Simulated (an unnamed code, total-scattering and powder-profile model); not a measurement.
# The PDF of RbRuF3

Space group Pm-3m (no. 221), a = 4.1844 Å.

| site | atom | x | y | z |
| --- | --- | --- | --- | --- |
| 1b | Ru | 1/2 | 1/2 | 1/2 |
| 1a | Rb | 0 | 0 | 0 |
| 3c | F | 1/2 | 0 | 1/2 |

The structure is made up (other elements in a known structure type) and was relaxed with DFT (PBEsol) in that symmetry; it need not be stable.

G(r) = 4πr[ρ(r) − ρ₀] is calculated in real space: each pair gives a Gaussian of variance (Ui + Uj)(1 − δ₂/r² + Qbroad²r²) and weight bi bj/⟨b⟩², damped by exp(−(Qdamp r)²/2) and cut at Qmax. Settings: X-ray weights (bi = Z), Uiso Ru 0.003, Rb 0.0031, F 0.0041 Å², Qmax 18 Å⁻¹, Qdamp 0.03 Å⁻¹, Qbroad 0.02 Å⁻¹, δ₂ 2 Å², r up to 15.0 Å.

Predict G(r) up to 15 Å.

| maximum (Å) | G (Å⁻²) | heaviest pairs near it |
| --- | --- | --- |
| 2.08 | 2.9 | Ru–F 2.092 Å, 6 per Ru on average |
| 2.96 | 3.4 | Rb–F 2.959 Å, 12 per Rb on average; F–F 2.959 Å, 8 per F on average |
| 3.64 | 10.2 | Ru–Rb 3.624 Å, 8 per Ru on average |
| 4.15 | 5.8 | Ru–Ru 4.184 Å, 6 per Ru on average; Rb–Rb 4.184 Å, 6 per Rb on average |

Weights bi bj/⟨b⟩² an atom pair: Ru–Ru 4.15, Ru–Rb 3.49, Ru–F 0.85, Rb–Rb 2.93, Rb–F 0.71, F–F 0.17.

Maxima of clear prominence from the shortest distance on, r in Å (G in Å⁻²): 2.08 (2.9), 2.96 (3.4), 3.64 (10.2), 4.15 (5.8), 4.70 (4.0), 5.12 (4.1), 5.48 (-2.8), 5.89 (8.1), 6.26 (0.3), 6.94 (13.5), 7.34 (0.3), 7.79 (1.6), 8.67 (0.9), 9.35 (8.1), 10.25 (5.8), 10.82 (9.1), 11.34 (1.7), 11.94 (-1.8), 12.43 (17.2), 13.31 (4.3), 13.82 (4.7), 14.94 (12.1).

```text
 0.90  -0.58   1.00  -0.53   1.10  -1.29   1.20  -1.21
 1.30  -0.66   1.40  -1.23   1.50  -1.78   1.60  -1.08
 1.70  -1.02   1.80  -2.22   1.90  -1.62   2.00   1.47
 2.10   2.88   2.20   0.52   2.30  -2.20   2.40  -2.35
 2.50  -1.65   2.60  -2.38   2.70  -2.87   2.80  -0.56
 2.90   2.77   3.00   3.02   3.10   0.01   3.20  -2.86
 3.30  -3.89   3.40  -2.42   3.50   3.05   3.60   9.40
 3.70   8.32   3.80  -0.71   3.90  -6.31   4.00  -1.95
 4.10   4.66   4.20   5.10   4.30   0.79   4.40  -3.12
 4.50  -3.24   4.60   0.99   4.70   4.02   4.80   0.03
 4.90  -5.01   5.00  -1.77   5.10   3.91   5.20   1.15
 5.30  -4.83   5.40  -4.38   5.50  -2.93   5.60  -6.32
 5.70  -5.61   5.80   3.29   5.90   8.06   6.00   3.05
 6.10  -1.36   6.20  -0.30   6.30   0.04   6.40  -1.41
 6.50  -1.40   6.60  -1.97   6.70  -2.43   6.80   3.60
 6.90  12.29   7.00  11.36   7.10   2.25   7.20  -2.06
 7.30  -0.13   7.40  -0.63   7.50  -3.69   7.60  -3.20
 7.70   0.14   7.80   1.58   7.90  -0.23   8.00  -4.11
 8.10  -7.27   8.20  -6.36   8.30  -3.06   8.40  -2.03
 8.50  -2.15   8.60  -0.17   8.70   0.70   8.80  -1.96
 8.90  -2.25   9.00   3.03   9.10   7.50   9.20   7.74
 9.30   7.85   9.40   7.67   9.50   3.13   9.60  -2.25
 9.70  -2.81   9.80  -2.64   9.90  -6.68  10.00  -8.83
10.10  -2.97  10.20   4.54  10.30   4.96  10.40  -0.05
10.50  -3.33  10.60  -1.43  10.70   4.30  10.80   8.93
10.90   6.66  11.00  -1.53  11.10  -6.67  11.20  -3.66
11.30   1.22  11.40   0.24  11.50  -4.86  11.60  -7.57
11.70  -6.27  11.80  -3.73
```
(pairs of r in Å and G in Å⁻²)

Run time: 4.2 s on 4 threads of Intel Xeon at 2.60GHz (Ice Lake), shared host (unnamed code, cell relaxation, PBEsol, RbRuF3, 5 atoms, k-mesh 6×6×6, cutoff 420 eV).

[Logs are printed without paths, hosts, clocks, repeated set-up lines and the standing remarks that a program may print on its own settings, such as how far it seeks lower states.]

[A formula made up here can match a known compound.]
